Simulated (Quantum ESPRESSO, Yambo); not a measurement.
# Excitons of InS (GaSe-type monolayer): kernels and approximations, part 3 of 5

Aim: follow the lowest exciton of InS (GaSe-type monolayer) as the mesh is refined.

Quantum ESPRESSO 7.5 and Yambo 5.3.0; PBE and many-body steps on it, plane waves. Known limits of the many-body steps: not at the basis limit; no spin-orbit coupling; bindings not settled in the k mesh.

So far. Step 8 (Triplet (no exchange term)): The lowest triplet lies at 2.320 eV; without spin-orbit coupling triplets are dark, so no spectrum is read. Step 9 (Empty states on the mesh, 9×9×1 mesh, 57 bands): On this mesh the gap is 1.644 eV.

## 11. k mesh (9×9×1)

This step: Bethe-Salpeter equation on PBE with a scissors shift, plane waves, norm-conserving pseudopotentials.

bse4.in

```
optics
bss
bse
em1s
dipoles
rim_cut
rim_w
RandQpts= 3000000
RandGvec= 100 RL
CUTGeo= "slab z"
RandGvecW= 9 RL
Chimod= "HARTREE"
BSKmod= "SEX"
BSEmod= "resonant"
BSSmod= "d"
BSENGexx= 20 Ry
BSENGBlk= 4 Ry
% BSEQptR
 1 | 1 |
%
% BSEBands
 23 | 29 |
%
% BEnRange
 0 | 6 | eV
%
% BDmRange
 0.05 | 0.05 | eV
%
BEnSteps= 121
% BLongDir
 1 | 0 | 0 |
%
% BndsRnXs
 9 | 57 |
%
NGsBlkXs= 4 Ry
% LongDrXs
 1 | 1 | 0 |
%
% KfnQP_E
 1.628 | 1.0 | 1.0 |
%
WRbsWF
FFTGvecs= 36 Ry
```

Command:

```bash
> OMP_NUM_THREADS=2 mpirun -n 4 yambo -F bse4.in -J bse4 -C bse4 > bse4.log
```

Log:

```text
 Yambo, version 5.3.0

 [02] CORE Variables Setup
 =========================

  [... cell, symmetries and grids as in the set-up ...]

  [02.05] Energies & Occupations
  ==============================

  [X] === General ===
  [X] Electronic Temperature                        :  0.000000  0.000000 [eV K]
  [X] Bosonic    Temperature                        :  0.000000  0.000000 [eV K]
  [X] Finite Temperature mode                       : no
  [X] El. density                                   :  0.21304E+24 [cm-3]
  [X] Fermi Level                                   : -0.764228 [eV]

  [X] === Gaps and Widths ===
  [X] Conduction Band Min                           :  1.644469 [eV]
  [X] Valence Band Max                              :  0.000000 [eV]
  [X] Filled Bands                                  :  27
  [X] Empty Bands                                   :   28   57
  [X] Direct Gap                                    :  1.727934 [eV]
  [X] Direct Gap localized at k                     :  1
  [X] Indirect Gap                                  :  1.644469 [eV]
  [X] Indirect Gap between kpts                     :   6   1
  [X] Last valence band width                       :  0.898821 [eV]
  [X] 1st conduction band width                     :  1.539140 [eV]

 [03] Transferred momenta grid and indexing
 ==========================================

 [BZ sampling] Q-grid is User defined and/or read from the database

 IBZ Q-points                                      :  12
 BZ  Q-points                                      :   81

 K/Q-points units:
 rlu = crystal or reduced units; cc = cartesian coordinates; iku = interal k-units

 Q [ 1]         [rlu]:  0.000000  0.000000  0.000000
 Q [ 2]         [rlu]:  0.95582E-18  0.11111       0.0000
[...]
0.111111  0.055556  0.000000 [iku]
    q_min[ 2 ]:  0.95582E-18  0.11111       0.0000     [rlu]
    -0.98068E-11  0.11111       0.0000     [iku]
    G-vectors :   9
    G-vectors loaded:   61
    Number of interpolated frequencies:  1

    Evaluating coefficients q = 0

    [09.01.05.02] RIM-W integrals
    =============================

    8 x (sBL volume)        :  0.014322 [a.u.]
    sBZ random points       :  3000000
    Points outside the sBZ  :  24001124
    RL volume               :  0.145015 [a.u.]
    Integrated volume       :  0.145008 [a.u.]

    [09.01.05.03] RIM integrals
    ===========================

    Comparison between head Wc = W - v averages: < Wc > [au] RIM-W/RIM

     < -Wc [Q = 1] > 0.168239E-1 0.186521E-4 * < -Wc [Q = 2] > 0.003919 0.003830
     < -Wc [Q = 3] > 0.878716E-3 0.868367E-3 * < -Wc [Q = 4] > 0.329752E-3 0.327203E-3
     < -Wc [Q = 5] > 0.158013E-3 0.157199E-3 * < -Wc [Q = 6] > 0.001227 0.001210
     < -Wc [Q = 7] > 0.452039E-3 0.448470E-3 * < -Wc [Q = 8] > 0.208551E-3 0.207548E-3
     < -Wc [Q = 9] > 0.110756E-3 0.110392E-3 * < -Wc [Q = 10] > 0.232740E-3 0.231755E-3
     < -Wc [Q = 11] > 0.128473E-3 0.128165E-3 * < -Wc [Q = 12] > 0.796966E-4 0.795742E-4

    Comparison between head Wc = W - v averages: < Wc > [au] RIM-W/RIM

     < -Wc [G = 1,G`=0] > 0.168239E-1 0.186521E-4 * < -Wc [G = 2,G`=0] >-0.867381E-3  0.00000
     < -Wc [G = 3,G`=0] >-0.867381E-3  0.00000 * < -Wc [G = 4,G`=0] >-0.302209E-4  0.00000
     < -Wc [G = 5,G`=0] >-0.302209E-4  0.00000 * < -Wc [G = 6,G`=0] > 0.982455E-4  0.00000
     < -Wc [G = 7,G`=0] > 0.982455E-4  0.00000 * < -Wc [G = 8,G`=0] >-0.784689E-5  0.00000
     < -Wc [G = 9,G`=0] >-0.784689E-5  0.00000

    [09.01.05.04] Screened interaction header I/O
    =============================================

    [09.01.05.05] Main kernel loop
    ==============================

    [09.01.05.06] Wave-Function Phases
    ==================================

    [BSE] WF phases found       :  85.91270 [o/o]

   [09.01.06] BSE solver(s) @q1
   ============================

   [09.01.07] Diago Solver @q1
   ===========================

 [12] Game Over & Game summary
```

On 4 MPI ranks of Arm Neoverse V2, shared host.

Numbers from this step:

```yaml
transitions_in_the_window: 810
direct_gap_of_the_transition_levels: 3.356 eV
lowest_state: 2.597 eV
first_strong_exciton_over_a_fiftieth_of_the_strongest_listed: 3.238 eV
binding_of_the_lowest_state_below_the_direct_gap: 0.7594 eV
```

The lowest state lies at 2.597 eV, 0.759 eV under the direct gap.

Sheet polarisability (bohr); field along x; broadening 0.05 eV; transition window only. Limits: finite bands, cutoff and mesh; no spin-orbit coupling; exciton not shown settled in the k mesh. Im polarisability of the sheet against photon energy; read off at these points:

| photon energy (eV) | BSE | no electron-hole interaction |
| --- | --- | --- |
| 0.00 | 0.0270 | 0.0153 |
| 0.15 | 0.0291 | 0.0162 |
| 0.30 | 0.0315 | 0.0171 |
| 0.50 | 0.0351 | 0.0185 |
| 0.65 | 0.0383 | 0.0197 |
| 0.80 | 0.0419 | 0.0210 |
| 0.95 | 0.0461 | 0.0224 |
| 1.15 | 0.0528 | 0.0246 |
| 1.30 | 0.0589 | 0.0264 |
| 1.45 | 0.0662 | 0.0284 |
| 1.60 | 0.0751 | 0.0308 |
| 1.80 | 0.0903 | 0.0343 |
| 1.95 | 0.105 | 0.0375 |
| 2.10 | 0.125 | 0.0411 |
| 2.25 | 0.151 | 0.0453 |
| 2.45 | 0.205 | 0.0521 |
| 2.60 | 0.271 | 0.0584 |
| 2.75 | 0.388 | 0.0662 |
| 2.90 | 0.640 | 0.0758 |
| 3.10 | 2.34 | 0.0932 |
| 3.25 | 17.3 | 0.112 |
| 3.40 | 3.41 | 0.139 |
| 3.55 | 12.9 | 0.183 |
| 3.60 | 23.5 | 0.205 |
| 3.75 | 14.8 | 0.326 |
| 3.80 | 20.5 | 0.408 |
| 3.90 | 7.64 | 0.812 |
| 4.05 | 7.15 | 6.52 |
| 4.20 | 6.72 | 1.04 |
| 4.40 | 5.90 | 1.06 |
| 4.55 | 22.2 | 4.34 |
| 4.60 | 32.5 | 8.14 |
| 4.70 | 16.2 | 10.0 |
| 4.85 | 35.2 | 6.34 |
| 5.05 | 6.07 | 14.6 |
| 5.20 | 6.58 | 12.6 |
| 5.35 | 11.1 | 4.39 |
| 5.50 | 4.78 | 11.9 |
| 5.70 | 3.23 | 5.76 |
| 5.85 | 3.06 | 21.1 |
| 6.00 | 1.20 | 11.9 |

## 12. Triplet (no exchange term)

bse5.in, as its differences from bse4.in of step 11:

```diff
@@ -15,3 +15,3 @@
 BSSmod= "d"
-BSENGexx= 20 Ry
+BSENGexx= 1 RL
 BSENGBlk= 4 Ry
```

Command:

```bash
> OMP_NUM_THREADS=2 mpirun -n 4 yambo -F bse5.in -J bse5,bse4_W -C bse5 > bse5.log
```

Log:

```text
 Yambo, version 5.3.0

 [02] CORE Variables Setup
 =========================

  [... cell, symmetries and grids as in the set-up ...]

  [02.05] Energies & Occupations
  ==============================

  [X] === General ===
  [X] Electronic Temperature                        :  0.000000  0.000000 [eV K]
  [X] Bosonic    Temperature                        :  0.000000  0.000000 [eV K]
  [X] Finite Temperature mode                       : no
  [X] El. density                                   :  0.21304E+24 [cm-3]
[...]
[07] Dipoles
 ============

  [07.01] Setup: observables and procedures
  =========================================

  [WARNING] [r,Vnl^pseudo] included in position and velocity dipoles.

  [WARNING] In case H contains other non local terms, these are neglected

 [08] Static Dielectric Matrix
 =============================

    [09.01.05.03] Main kernel loop
    ==============================

    [09.01.05.04] Wave-Function Phases
    ==================================

    [BSE] WF phases found       :  85.91270 [o/o]

   [09.01.06] BSE solver(s) @q1
   ============================

   [09.01.07] Diago Solver @q1
   ===========================

 [12] Game Over & Game summary
```

The lowest triplet lies at 2.418 eV; without spin-orbit coupling triplets are dark, so no spectrum is read.

## 13. Empty states on the mesh, 12×12×1 mesh, 57 bands

This step: Quantum ESPRESSO 7.5; DFT, PBE, plane waves, norm-conserving pseudopotentials.

pw.in

```
&control
  calculation = 'nscf'
  prefix = 'x'
  outdir = 'o'
  pseudo_dir = 'pseudo'
/
&system
  ibrav = 0
  nat = 4
  ntyp = 2
  ecutwfc = 80.0
  nbnd = 57
  force_symmorphic = .true.
/
&electrons
  conv_thr = 1e-9
  electron_maxstep = 80
  diago_full_acc = .true.
  diago_thr_init = 5e-6
/
ATOMIC_SPECIES
  In 114.82 In.upf
  S 32.06 S.upf
CELL_PARAMETERS angstrom
  3.9248451549 0.0000000003 0.0000000000
  -1.9624225777 3.3990156099 0.0000000000
  0.0000000000 0.0000000000 19.0000000000
ATOMIC_POSITIONS crystal
  In 0.3333333333 0.6666666667 0.5743612420
  In 0.3333333333 0.6666666667 0.4256387580
  S 0.6666666667 0.3333333333 0.6362029733
  S 0.6666666667 0.3333333333 0.3637970267
K_POINTS automatic
  12 12 1 0 0 0
```

Command:

```bash
> OMP_NUM_THREADS=1 mpirun -n 8 pw.x -nk 4 -in pw.in > pw.out
```

Log:

```text
[banner, memory and clock lines left out]
Program PWSCF v.7.5 starts

     Atomic positions and unit cell read from directory:
     o/x.save/

     Message from routine setup:
     using ibrav=0 with symmetry is DISCOURAGED, use correct ibrav instead

     bravais-lattice index     =            0
     lattice parameter (alat)  =       7.4169  a.u.
     unit-cell volume          =    1710.5111 (a.u.)^3
     number of atoms/cell      =            4
     number of atomic types    =            2
     number of electrons       =        54.00
[...]
-115.3765-115.3752 -73.8621 -73.8621 -73.8606 -73.8606 -73.8391 -73.8190
[...]
15.5013

          k =-0.0000 0.1925 0.0000 ( 20734 PWs)   bands (ev):

  -115.3765-115.3752 -73.8622 -73.8621 -73.8607 -73.8606 -73.8391 -73.8190
[...]
9.1278   9.7344  10.0584  10.1065  10.9447  11.5556  11.9212  12.1942
    12.4571  13.1126  13.3670  13.5455  13.9286  14.1761  14.4795  14.9384
    15.0481

          k =-0.0000 0.2887 0.0000 ( 20702 PWs)   bands (ev):

     [... further k-points ...]

     highest occupied, lowest unoccupied level (ev):    -0.7646    0.8802

     XML data file, pseudopotentials, collected wavefunctions
```

Run time: 30 s. Hardware: 8 MPI ranks; peak memory 0.98 GiB; 3.8 min of CPU time.

This step gave:

```yaml
gap: 1.645 eV
k_of_the_valence_top: 0, 0.1667, 0
k_of_the_conduction_bottom: 0, 0, 0
least_direct_gap: 1.728 eV
k_points_computed: 19
lowest_point_of_the_top_converged_band_above_the_valence_top: 14.86 eV
```

On this mesh the gap is 1.645 eV.

## 14. Conversion and set-up

This step: Yambo 5.3.0; conversion and set-up on PBE, plane waves, norm-conserving pseudopotentials.

Command:

```bash
> (cd o/x.save; p2y > p2y.log; mv SAVE ../..); yambo > setup.log
```

Log:

```text
 Yambo, version 5.3.0

 [02] CORE Variables Setup
 =========================

  [02.01] Unit cells
  ==================

  Cell kind             :  HCP
  Atoms in the cell     :  In  S
  number of In atoms    :  2
  number of S  atoms    :  2

  List of atomic masses
  Mass of In    :  114.8200
  Mass of S     :  32.06000

  List of atomic coordinates    : [cc]
  In1       : -0.68580E-09   4.2821       20.622      order 1
  In2       : -0.68580E-09   4.2821       15.282      order 2
  S1       :   3.70844   2.14107  22.84274  order 3
[...]
rlu = crystal or reduced units; cc = cartesian coordinates; iku = interal k-units

 Q [ 1]         [rlu]:  0.000000  0.000000  0.000000
 Q [ 2]         [rlu]:  0.71687E-18  0.83333E-01   0.0000
 Q [ 3]         [rlu]:  0.14337E-17  0.16667       0.0000
[...]
Q [ 8]         [rlu]:  0.083333  0.083333  0.000000
 Q [ 9]         [rlu]:  0.083333  0.166667  0.000000
 Q [10]         [rlu]:  0.083333  0.250000  0.000000
     [... 7 further rows ...]
 Q [18]         [rlu]:  0.250000  0.333333  0.000000
 Q [19]         [rlu]:  0.333333  0.333333  0.000000

  [03.01] X indexes
  =================

   [03.01.01] Sigma indexes
   ========================

 [06] Game Over & Game summary
```

## 15. k mesh (12×12×1)

This step: Bethe-Salpeter equation on PBE with a scissors shift, plane waves, norm-conserving pseudopotentials.

bse6.in, as its differences from bse5.in of step 12:

```diff
@@ -15,3 +15,3 @@
 BSSmod= "d"
-BSENGexx= 1 RL
+BSENGexx= 20 Ry
 BSENGBlk= 4 Ry
```

Command:

```bash
> OMP_NUM_THREADS=2 mpirun -n 4 yambo -F bse6.in -J bse6 -C bse6 > bse6.log
```

Log:

```text
 Yambo, version 5.3.0

 [02] CORE Variables Setup
 =========================

  [... cell, symmetries and grids as in the set-up ...]

  [02.05] Energies & Occupations
  ==============================

  [X] === General ===
  [X] Electronic Temperature                        :  0.000000  0.000000 [eV K]
  [X] Bosonic    Temperature                        :  0.000000  0.000000 [eV K]
  [X] Finite Temperature mode                       : no
  [X] El. density                                   :  0.21304E+24 [cm-3]
[...]
< -Wc [G = 5,G`=0] >-0.168867E-4  0.00000 * < -Wc [G = 6,G`=0] > 0.594070E-4  0.00000
     < -Wc [G = 7,G`=0] > 0.594070E-4  0.00000 * < -Wc [G = 8,G`=0] >-0.327325E-5  0.00000
     < -Wc [G = 9,G`=0] >-0.327325E-5  0.00000

    [09.01.05.04] Screened interaction header I/O
    =============================================

    [09.01.05.05] Main kernel loop
    ==============================

    [09.01.05.06] Wave-Function Phases
    ==================================

    [BSE] WF phases found       :  88.47118 [o/o]

   [09.01.06] BSE solver(s) @q1
   ============================

   [09.01.07] Diago Solver @q1
   ===========================

 [12] Game Over & Game summary
```

Hardware: 4 MPI ranks.

Numbers from this step:

```yaml
transitions_in_the_window: 1440
direct_gap_of_the_transition_levels: 3.356 eV
lowest_state: 2.664 eV
first_strong_exciton_over_a_fiftieth_of_the_strongest_listed: 3.325 eV
binding_of_the_lowest_state_below_the_direct_gap: 0.6919 eV
```

The lowest state lies at 2.664 eV, 0.692 eV under the direct gap.

## 16. Triplet (no exchange term)

bse7.in, as its differences from bse6.in of step 15:

```diff
@@ -15,3 +15,3 @@
 BSSmod= "d"
-BSENGexx= 20 Ry
+BSENGexx= 1 RL
 BSENGBlk= 4 Ry
```

Command:

```bash
> OMP_NUM_THREADS=2 mpirun -n 4 yambo -F bse7.in -J bse7,bse6_W -C bse7 > bse7.log
```

Log:

```text
 Yambo, version 5.3.0

 [02] CORE Variables Setup
 =========================

  [... cell, symmetries and grids as in the set-up ...]

  [02.05] Energies & Occupations
  ==============================

  [X] === General ===
  [X] Electronic Temperature                        :  0.000000  0.000000 [eV K]
  [X] Bosonic    Temperature                        :  0.000000  0.000000 [eV K]
  [X] Finite Temperature mode                       : no
  [X] El. density                                   :  0.21304E+24 [cm-3]
[...]
[07] Dipoles
 ============

  [07.01] Setup: observables and procedures
  =========================================

  [WARNING] [r,Vnl^pseudo] included in position and velocity dipoles.

  [WARNING] In case H contains other non local terms, these are neglected

 [08] Static Dielectric Matrix
 =============================

    [09.01.05.03] Main kernel loop
    ==============================

    [09.01.05.04] Wave-Function Phases
    ==================================

    [BSE] WF phases found       :  88.47118 [o/o]

   [09.01.06] BSE solver(s) @q1
   ============================

   [09.01.07] Diago Solver @q1
   ===========================

 [12] Game Over & Game summary
```

The lowest triplet lies at 2.444 eV; without spin-orbit coupling triplets are dark, so no spectrum is read.

## 17. Empty states on the mesh, 15×15×1 mesh, 57 bands

This step: Quantum ESPRESSO 7.5; DFT, PBE, plane waves, norm-conserving pseudopotentials.

Edit pw.in of step 13 so:

```diff
@@ -33,2 +33,2 @@
 K_POINTS automatic
-  12 12 1 0 0 0
+  15 15 1 0 0 0
```

Command:

```bash
> OMP_NUM_THREADS=1 mpirun -n 8 pw.x -nk 4 -in pw.in > pw.out
```

Log:

```text
[banner, memory and clock lines left out]
Program PWSCF v.7.5 starts

     Atomic positions and unit cell read from directory:
     o/x.save/

     Message from routine setup:
     using ibrav=0 with symmetry is DISCOURAGED, use correct ibrav instead

     bravais-lattice index     =            0
     lattice parameter (alat)  =       7.4169  a.u.
     unit-cell volume          =    1710.5111 (a.u.)^3
     number of atoms/cell      =            4
     number of atomic types    =            2
     number of electrons       =        54.00
[...]
-115.3765-115.3752 -73.8621 -73.8621 -73.8606 -73.8606 -73.8391 -73.8190
[...]
15.6419

          k =-0.0000 0.1540 0.0000 ( 20769 PWs)   bands (ev):

  -115.3765-115.3752 -73.8621 -73.8621 -73.8606 -73.8606 -73.8391 -73.8190
[...]
9.0932   9.8766   9.9214  10.1520  11.0567  11.3487  11.7448  11.9158
    12.0417  12.7009  13.4024  13.5639  13.9094  14.6459  14.6525  14.6975
    15.0288

          k =-0.0000 0.2309 0.0000 ( 20720 PWs)   bands (ev):

     [... further k-points ...]

     highest occupied, lowest unoccupied level (ev):    -0.7628    0.8802

     XML data file, pseudopotentials, collected wavefunctions
```

Wall time 38 s (8 MPI ranks); peak memory 0.98 GiB; 4.9 min of CPU time.

This step gave:

```yaml
gap: 1.643 eV
k_of_the_valence_top: 0.0667, 0.1333, 0
k_of_the_conduction_bottom: 0, 0, 0
least_direct_gap: 1.728 eV
k_points_computed: 27
lowest_point_of_the_top_converged_band_above_the_valence_top: 14.91 eV
```

On this mesh the gap is 1.643 eV.

## 18. Conversion and set-up

This step: Yambo 5.3.0; conversion and set-up on PBE, plane waves, norm-conserving pseudopotentials.

Command:

```bash
> (cd o/x.save; p2y > p2y.log; mv SAVE ../..); yambo > setup.log
```

Log:

```text
 Yambo, version 5.3.0

 [02] CORE Variables Setup
 =========================

  [02.01] Unit cells
  ==================

  Cell kind             :  HCP
  Atoms in the cell     :  In  S
  number of In atoms    :  2
  number of S  atoms    :  2

  List of atomic masses
  Mass of In    :  114.8200
  Mass of S     :  32.06000

  List of atomic coordinates    : [cc]
  In1       : -0.68580E-09   4.2821       20.622      order 1
  In2       : -0.68580E-09   4.2821       15.282      order 2
  S1       :   3.70844   2.14107  22.84274  order 3
[...]
rlu = crystal or reduced units; cc = cartesian coordinates; iku = interal k-units

 Q [ 1]         [rlu]:  0.000000  0.000000  0.000000
 Q [ 2]         [rlu]:  0.57349E-18  0.66667E-01   0.0000
 Q [ 3]         [rlu]:  0.11470E-17  0.13333       0.0000
[...]
Q [ 8]         [rlu]:  0.40144E-17  0.46667       0.0000
 Q [ 9]         [rlu]:  0.066667  0.066667  0.000000
 Q [10]         [rlu]:  0.066667  0.133333  0.000000
     [... 15 further rows ...]
 Q [26]         [rlu]:  0.266667  0.333333  0.000000
 Q [27]         [rlu]:  0.333333  0.333333  0.000000

  [03.01] X indexes
  =================

   [03.01.01] Sigma indexes
   ========================

 [06] Game Over & Game summary
```

[end of part 3 of 5]

[Paths, hosts, dates, memory and timing lines, banners, echoed tables and standing remarks are left out of the program output.]

[Logs are printed without paths, hosts, clocks, repeated set-up lines and the standing remarks that a program may print on its own settings, such as how far it seeks lower states.]

[Runs of the session that timed out or met a known fault of the program may be left out.]

[Hosts, paths, dates, database ids (printed as entryN), source tags and the programs' standing remarks are cut or masked in the printed files.]
